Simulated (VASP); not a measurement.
# Work function of Zr(0001) from the bulk Fermi level, carried onto a slab's vacuum level by core potentials

## Problem

The work function of a clean metal face governs its electron emission and its contact potential against another metal. For the basal face of hexagonal close-packed zirconium it can be computed from a slab, a film of a few atomic layers with vacuum on both sides. The slab supplies the vacuum level, but its Fermi level is that of a thin film. The bulk crystal has the proper Fermi level, but its calculation contains no vacuum, and its energies are counted from a different zero.

The table gives computed values from both calculations. All potentials are potential energies of an electron; a core potential is the electrostatic potential averaged over a small region around the nucleus.

| quantity | symbol | value | unit | origin |
| --- | --- | --- | --- | --- |
| Fermi level of the bulk crystal, on that run's own zero | $E_b$ | 9.283 | eV | computed [1] |
| vacuum level above the upper face, on the slab's zero | $V_{vac}$ | 8.515 | eV | computed [1] |
| Fermi level of the slab | $E_s$ | 4.228 | eV | computed [1] |
| distance between the slab's outer atomic planes | $t$ | 17.74 | Å | computed [1] |
| electrostatic potential at the core of Zr in the bulk | $C_{b,Zr}$ | −73.9560 | eV | computed [1] |
| the same at the Zr atom nearest the middle of the slab | $C_{s,Zr}$ | −78.9967 | eV | computed [1] |
| core potential at the outermost atom, Zr | $C_{s,out}$ | −79.2158 | eV | computed [1] |
| core potential at the Zr atom of the next layer outwards | $C_{s,next}$ | −78.9794 | eV | computed [1] |

[1] Computed: VASP 6.6.1, plane waves and PAW, Kohn-Sham DFT, PBEsol.

1. Show that deep inside the slab the two potentials differ by a constant only, and that a core potential measures it.
2. Place the bulk Fermi level on the slab's zero and find the work function.
3. Judge how well the middle atom serves as a marker, and what would happen if the outermost atom were used.
4. Compare with the work function read from the slab alone. Does the difference reveal an effect of the film's thickness?

## Why each calculation has its own zero

The electrostatic energy $v$ of an electron in a charge density $\rho$ obeys Poisson's equation,

$$\nabla^2 v=\frac{e\rho}{\varepsilon_0}.$$

In a periodic cell both sides are Fourier sums over reciprocal vectors $\mathbf G$, and each term gives

$$-G^2 v_{\mathbf G}=\frac{e\rho_{\mathbf G}}{\varepsilon_0},\qquad v_{\mathbf G}=-\frac{e\rho_{\mathbf G}}{\varepsilon_0G^2}\quad(\mathbf G\neq 0).$$

For $\mathbf G=0$ a neutral cell gives $0=0$, so the average $v_0$ is free and must be set by convention. The slab's cell contains vacuum and the bulk cell does not, so the same convention puts the zero at different heights relative to the metal.

## What remains in the middle of the slab

Assume that the middle of the slab has the charge density of the bulk. There the difference $w=v_{\text{slab}}-v_{\text{bulk}}$ satisfies $\nabla^2w=0$. It is periodic along the surface, so with in-plane reciprocal vectors $\mathbf g$

$$w=\sum_{\mathbf g}w_{\mathbf g}(z)\,e^{i\mathbf g\cdot\mathbf r_\parallel},\qquad \frac{d^2w_{\mathbf g}}{dz^2}=g^2w_{\mathbf g}.$$

For $\mathbf g\neq0$ the solutions are $e^{\pm gz}$. They are fed from the edges of the bulk-like region and die off towards its middle within about one in-plane lattice constant. For $\mathbf g=0$ the solution is $w_0=\delta+bz$. The slope $b$ is a uniform field, which a metal in equilibrium screens out. Only $\delta$ is left.

The core potential is an average with a normalised weight $f$ centred on the nucleus at $\mathbf R$:

$$C=\int v(\mathbf r)\,f(\mathbf r-\mathbf R)\,d^3r,\qquad \int f\,d^3r=1.$$

For equivalent atoms in the two calculations, therefore,

$$C_{\text{slab}}-C_{\text{bulk}}=\delta\int f\,d^3r=\delta.$$

With the numbers for zirconium,

$$\delta_{\mathrm{Zr}}=C_{s,\mathrm{Zr}}-C_{b,\mathrm{Zr}}=-78.9967-(-73.9560)=-5.041\ \text{eV}.$$

There is only one kind of atom, so the mean shift is the same, $\bar\delta=-5.041$ eV.

## From the Fermi level to the work function

Adding a constant to the potential in the Kohn–Sham equation leaves its orbitals unchanged and raises every eigenvalue by that constant. The exchange-correlation potential depends on the density, which is the same. The bulk Fermi level on the slab's zero is thus

$$E_b'=E_b+\bar\delta=9.283+(-5.041)=4.242\ \text{eV}.$$

The work function is the energy needed to take one electron from the metal and leave it at rest just outside:

$$\Phi=E(N-1)+V_{vac}-E(N).$$

For a large crystal $E(N)-E(N-1)$ becomes $\partial E/\partial N$, which is the Fermi level. Hence

$$\Phi=V_{vac}-E_b'=8.515-4.242=4.273\ \text{eV}.$$

Written out in full,

$$\Phi=(V_{vac}-C_{s,\mathrm{Zr}})-(E_b-C_{b,\mathrm{Zr}}).$$

Each bracket belongs to one calculation, so a change of either zero cancels, as it must.

## How bulk-like the middle is

The next layer outwards tests the assumption about the density:

$$\Delta C=C_{s,next}-C_{s,\mathrm{Zr}}=-78.9794-(-78.9967)=0.017\ \text{eV}.$$

In a fully settled interior this would vanish. It gives the scale of the marker's uncertainty, roughly two hundredths of an eV, but one step between layers is not an upper bound.

The outermost atom would be a poor choice. Its core potential differs from that of the middle atom by $-79.2158-(-78.9967)=-0.219$ eV, and using it would raise the work function by 0.219 eV. The sign can be argued from the d band, which is less than half full in zirconium. At the surface, with fewer neighbours, the band is narrower, and the potential must deepen to keep the atom nearly neutral. This argument covers the outermost atom only. Between it and the layer tested above lies one more, not listed in the table, whose core potential is higher than that of the middle atom. As a marker it would lower the work function, and by much more than the remaining step between the inner layers. The deviation thus changes sign on the way inwards before it becomes small. The slab is also relaxed, with its outer planes slightly closer together than the bulk spacing would put them, so the core potentials near the surface reflect shifted positions as well as missing neighbours.

## The slab's own Fermi level

Read directly from the slab, the work function is

$$\Phi_{dir}=V_{vac}-E_s=8.515-4.228=4.287\ \text{eV},$$

and the two Fermi levels differ by

$$\Delta_q=E_s-E_b'=4.228-4.242=-0.014\ \text{eV}.$$

| step | symbol | value | unit |
| --- | --- | --- | --- |
| shift between the two zeros, read at Zr | $\delta_{Zr}$ | −5.041 | eV |
| mean shift | $\bar\delta$ | −5.041 | eV |
| bulk Fermi level on the slab's zero | $E_b'$ | 4.242 | eV |
| work function by the bulk reference | $\Phi$ | 4.273 | eV |
| work function read directly from the slab | $\Phi_{dir}$ | 4.287 | eV |
| slab's Fermi level less the bulk's | $\Delta_q$ | −0.0140 | eV |
| its difference from the middle layer, a measure of how far the middle has settled | $\Delta C$ | 0.017 | eV |

| quantity | this estimate | held against | unit | estimate less reference |
| --- | --- | --- | --- | --- |
| work function by the bulk reference; reference: the slab's own Fermi level | 4.273 | 4.287 (a) | eV | −0.014 |

(a) Full calculation, as in [1].

The bulk route gives the smaller value, by 0.014 eV. This is less than the remaining change between the inner layers, and differing k meshes alone can matter at a few hundredths of an eV. The two routes agree, and no effect of the film's thickness can be read from the difference. The reference is the same slab with its own Fermi level, and $V_{vac}$ is common to both values. The agreement therefore supports the alignment of the Fermi levels, but not the vacuum level or the functional.

In a metal film the Fermi level swings with thickness as subbands cross it. The bulk reference removes this swing from the level itself and can be expected to settle sooner, once the middle is bulk-like. Some influence of the film can survive, because its states also build the surface dipole. At this thickness, 17.74 Å between the outer planes, either route serves for zirconium if a few hundredths of an eV do not matter. A single slab cannot show how either value would change with more layers.

The method fails if the slab is too thin to have a bulk-like middle, if it is strained relative to the bulk cell, or if a field crosses its interior. The result also holds only for the clean face: zirconium binds oxygen readily, and an adsorbed layer changes the surface dipole.

## The input that limits the accuracy

The work function is linear in all four inputs, with slope $+1$ for $V_{vac}$ and $C_{b,\mathrm{Zr}}$ and $-1$ for $E_b$ and $C_{s,\mathrm{Zr}}$. No error is amplified, and none is damped.

Within this level of theory the input to test first is $E_b$, since a computed Fermi level shifts somewhat with the k mesh and the two meshes differ. If it is too high by 0.03 eV, the work function comes out too low by 0.03 eV. The plane-wave cutoffs also differ, 420 eV for the bulk and 320 eV for the slab, and so does the precision setting, which governs the grids: "Accurate" for the bulk, the coarser default for the slab. Errors in the core potentials therefore need not cancel completely. Matching the k meshes, cutoffs and precision would be the first improvement, and a thicker slab the second. Both calculations also use PAW data sets generated with PBE, not PBEsol. Comparing the two routes does not test what this does to the work function.

For a real zirconium crystal the functional matters more. Semilocal functionals such as PBEsol typically miss the work functions of metals by roughly one or two tenths of an eV, and both routes share that error. The computed work function is best quoted as 4.27 eV, with the last digit uncertain even within PBEsol.

Measured cost of this study's runs, whether or not they are used above (VASP, PBEsol, Zr), all on 4 MPI ranks of AMD EPYC 7R43 (Zen 3), shared host:

| run | atoms | k-mesh | cutoff | wall time |
| --- | --- | --- | --- | --- |
| cell relaxation | 2 | 14×14×8 | 420 eV | 2.2 min |
| relaxation of atoms | 8 | 12×12×1 | 320 eV | 8.8 min |
| SCF | 8 | 12×12×1 | 320 eV | 2.9 min |
